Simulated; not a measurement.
# linear Nb chain under tension and compression, part 3 of 3

Aim: how do moment and conductance of the linear Nb chain follow its length?

DFT RPBE, plane waves, PAW; relaxation of a chain's period (the session's first sound run).

So far, conductance of the lead as this run defines it (G₀): step 3 (the chain at a fixed length, period over the relaxed period …) 6.00; step 6 (period over the relaxed period 1, k-mesh 1×1×34) 5.50; step 7 (period over the relaxed period 1.04, k-mesh 1×1×33) 5.00; step 8 (period over the relaxed period 1.08, k-mesh 1×1×32) 5.00; step 9 (period over the relaxed period 1.13, k-mesh 1×1×30) 5.00. Also absolute moment (μB): step 2 (relaxing the period) 1.33; step 7 1.49; step 8 1.62; step 9 1.89.

## Step 10: The chain at a fixed length, period over the relaxed period 1.2, k-mesh 1×1×29

Level of this step: DFT RPBE, plane waves, PAW; channels and complex bands of a perfect chain.

The period is set to 1.2 times the relaxed one: longer bonds narrow the bands.

The cell differs from the one that the last finished run ended in (c 2.685 → 2.851 Å).

The input, input.yaml:

```yaml
crystal:
  lattice:
    - [7.5, 0.0, 0.0]
    - [0.0, 7.5, 0.0]
    - [0.0, 0.0, 2.8510240563]
  atoms:
    - { symbol: Nb, position: [0.5, 0.5, 0.0], spin: 0.62 }
magnetization:
  spin_polarized: true
kpoints:
  mp_grid: { grid: [1, 1, 29] }
scf:
  occupations: { method: fermi_dirac, width: 0.05 }
hamiltonian:
  xc: rpbe
output:
  transmission:
    e_range: [-2, 2]
    de: 0.035
    kmesh: [1, 1]
    reduced_basis: true
    leads: [[0, 0]]
  stress: true
```

Command:

```bash
> dft run input.yaml --threads 4 --pin off --max-ram 8192MiB --backend cpu --events-out ev --progress --plain --runs-dir out
```

Numbers of over 12 decimals in the logs are rounded to 6 here.

What it wrote:

```text
[...]
Crystal: 1 atoms, lattice volume = 160.370 Å³
Basis set: ecut = 420 eV, 3145 PW (Γ)
Bands: 11, of which v1, the nominal top of the filled ones, is band 7 counted from 1 (6 counted from 0)
Symmetry: 16 space group operations
[...]
k-points: 15 of 29
[...]
Starting moments: Σ|m| = 0.62 μB on 1 of 1 site
[...]
--- Transmission ---
  basis      : 497 plane waves across, 4 finite elements along
  points     : 1, standing for a mesh of 1 x 1
[...]
crystal 0  : Nb1, at the sites [0, 0], period 2.8510 Å: whole cells are its period
[...]
filled         : 9.5 meV under the level at which it is neutral
    channels       : 6.000000e0 up, 3.000000e0 down
[...]
[key lines of the parts left out:]
SCF converged after 12 iterations
Magnetization: 2.7754 μB (7.8877 up, 5.1123 down)
Free energy (F): -4554.422632 eV
Fermi energy:    -1.100430 eV
P = ⅓ Tr σ = -1.5626 GPa (-15.626 kbar)
```

Run time: 27 s. Hardware: 4 threads of Arm Neoverse V1, shared host; peak memory 0.52 GiB.

At the computed energy nearest the Fermi level there are 6 spin-up and 3 spin-down channels, and the thermal average gives 4.51 G₀. The change of length costs 0.656 eV a cell and leaves an absolute moment of 2.78 μB a cell.

Between step 3 and this run (period over the relaxed period 1.2 and k-mesh 1×1×29) the value for the conductance of the lead as this run defines it moves from 6.00 G₀ to 4.51 G₀ (-25 %).

## Step 11: At a set period, period over the relaxed period 1.3, k-mesh 1×1×26

The period is set to 1.3 times the relaxed one: longer bonds narrow the bands.

The cell differs from the one that the last finished run ended in (c 2.851 → 3.089 Å).

input.yaml: that of step 10 with these lines changed.

```diff
@@ -4,3 +4,3 @@
     - [0.0, 7.5, 0.0]
-    - [0.0, 0.0, 2.8510240563]
+    - [0.0, 0.0, 3.0886093944]
   atoms:
@@ -10,3 +10,3 @@
 kpoints:
-  mp_grid: { grid: [1, 1, 29] }
+  mp_grid: { grid: [1, 1, 26] }
 scf:
```

What it wrote:

```text
[...]
Crystal: 1 atoms, lattice volume = 173.734 Å³
Basis set: ecut = 420 eV, 3395 PW (Γ)
Bands: 11, of which v1, the nominal top of the filled ones, is band 7 counted from 1 (6 counted from 0)
Symmetry: 16 space group operations
[...]
k-points: 14 of 26
[...]
Starting moments: Σ|m| = 0.62 μB on 1 of 1 site
[...]
--- Transmission ---
  basis      : 497 plane waves across, 4 finite elements along
  points     : 1, standing for a mesh of 1 x 1
[...]
crystal 0  : Nb1, at the sites [0, 0], period 3.0886 Å: whole cells are its period
[...]
filled         : 4.6 meV over the level at which it is neutral
    channels       : 6.000000e0 up, 1.000000e0 down
[...]
[key lines of the parts left out:]
SCF converged after 13 iterations
Magnetization: 4.0347 μB (8.5173 up, 4.4827 down)
Free energy (F): -4554.273042 eV
Fermi energy:    -1.330373 eV
P = ⅓ Tr σ = -0.8850 GPa (-8.850 kbar)
```

Run time: 23 s. Hardware: 4 threads; peak memory 0.44 GiB.

Table of open channels of the lead by energy, zero at the Fermi level:

```csv
energy (eV),spin up,spin down
-2.000,1,0
-1.790,1,0
-1.615,1,0
-1.405,3,1
-1.195,3,1
-0.985,4,1
-0.810,4,1
-0.600,5,1
-0.390,6,1
-0.215,6,1
-0.005,6,1
0.205,4,1
0.415,3,1
0.590,3,3
0.800,3,4
1.010,3,4
1.185,3,4
1.395,1,4
1.605,1,4
1.815,3,6
```

At the computed energy nearest the Fermi level there are 6 spin-up and 1 spin-down channels, and the thermal average gives 3.17 G₀. The change of length costs 0.807 eV a cell and leaves an absolute moment of 4.03 μB a cell.

For the conductance of the lead as this run defines it, step 3 gave 6.00 G₀; this run, with period over the relaxed period 1.3 and k-mesh 1×1×26, gives 3.17 G₀ (-47 %).

## Step 12: The series together

Times are for 4 threads of Arm Neoverse V1, shared host. Results by setting:

```csv
no.,period over the relaxed period,conductance of the lead as this run defines it (G₀),absolute moment (μB),energy at zero smearing less the lowest (eV),time,memory (GiB)
1,0.88,6.000,0,0.4890,26 s,0.49
2,0.92,6.000,0,0.1547,24 s,0.46
3,0.96,6.000,0,0,22 s,0.47
4,1,5.502,0.9409,5.98e-4,24 s,0.47
5,1.04,5.000,1.493,0.05151,31 s,0.54
6,1.08,5.000,1.616,0.1672,30 s,0.54
7,1.13,5.000,1.893,0.3701,27 s,0.52
8,1.2,4.505,2.775,0.6569,27 s,0.52
9,1.3,3.173,4.035,0.8072,23 s,0.44
```

## Step 13: A varied input

This step: DFT RPBE, plane waves, PAW; channels and complex bands of a perfect chain; changed: magnetization = {"spin_polarized": true, "initial_magnetization": 1}, scf.max_iter = 50.

The input of the run at the relaxed period is made doubtful on purpose.

input.yaml, the sections that differ from step 11:

```yaml
crystal:
  lattice:
    - [7.5, 0.0, 0.0]
    - [0.0, 7.5, 0.0]
    - [0.0, 0.0, 2.3758533803]
  atoms:
    - { symbol: Nb, position: [0.5, 0.5, 0.0], spin: 0.62 }
magnetization:
  spin_polarized: true
  initial_magnetization: 1
kpoints:
  mp_grid: { grid: [1, 1, 34] }
scf:
  occupations: { method: fermi_dirac, width: 0.05 }
  max_iter: 50
# hamiltonian, output: as in step 11
```

What it wrote:

```text
Error: inconsistent input (crystal.atoms[].spin, magnetization.initial_magnetization): Σ_i spin_i = 0.620000 μB but magnetization.initial_magnetization = 1.000000 μB (|Δ| = 3.80e-1 > 1e-4); adjust per-atom `spin:`, `per_species`, or `initial_magnetization` to agree
```

It took 0.01 s on 4 threads; peak memory 0.06 GiB.

The program refused the input before any cycle.

The program's message: “Error: inconsistent input (crystal.atoms[].spin, magnetization.initial_magnetization): Σ_i spin_i = 0.620000 μB but magnetization.initial_magnetization = 1.000000 μB (|Δ| = 3.80e-1 > 1e-4); adjust per …”

The change that led to it: magnetization.

## Step 14: Results

| Item | Value |
| --- | --- |
| relaxed cell length | 2.376 Å |
| conductance at period × 0.88 | 6.00 G₀ |
| conductance at period × 1.0 | 5.50 G₀ |
| conductance at period × 1.13 | 5.00 G₀ |
| conductance at period × 1.3 | 3.17 G₀ |
| absolute moment at period × 0.88 | 0 μB |
| absolute moment at period × 1.0 | 0.941 μB |
| absolute moment at period × 1.3 | 4.03 μB |

**Reading.** In these runs no moment survives at the shortest period, and one is present from a factor of 1.0 on: longer bonds narrow the bands, which favours exchange splitting. The conductance goes from 6.00 G₀ at the shortest period to 3.17 G₀ at the longest, while the magnetic state changes too. The relaxation ended on 1.33 μB and the later run at its final period on 0.94 μB; the two differ in mesh and start, so the moment is sensitive to these here. Transport is coherent and elastic here: the atoms are frozen, so scattering by vibrations plays no part. No search over magnetic orders was made; another may lie lower. For the perfect chain only parallel moments were started; its antiparallel and spiral orders were not tested. Conductances of a perfect chain off the multiples of half a G0 come from band edges within the thermal window; the square box also splits pairs of bands that an isolated chain keeps degenerate, which moves such edges. The lead's cell of one atom keeps the chain straight and evenly spaced; a zigzag or dimerised form may lie lower.

[Logs are printed without paths, hosts, clocks, repeated set-up lines and the standing remarks that a program may print on its own settings, such as how far it seeks lower states.]

[Hosts, paths, dates, database ids (printed as entryN), source tags and the programs' standing remarks are cut or masked in the printed files.]
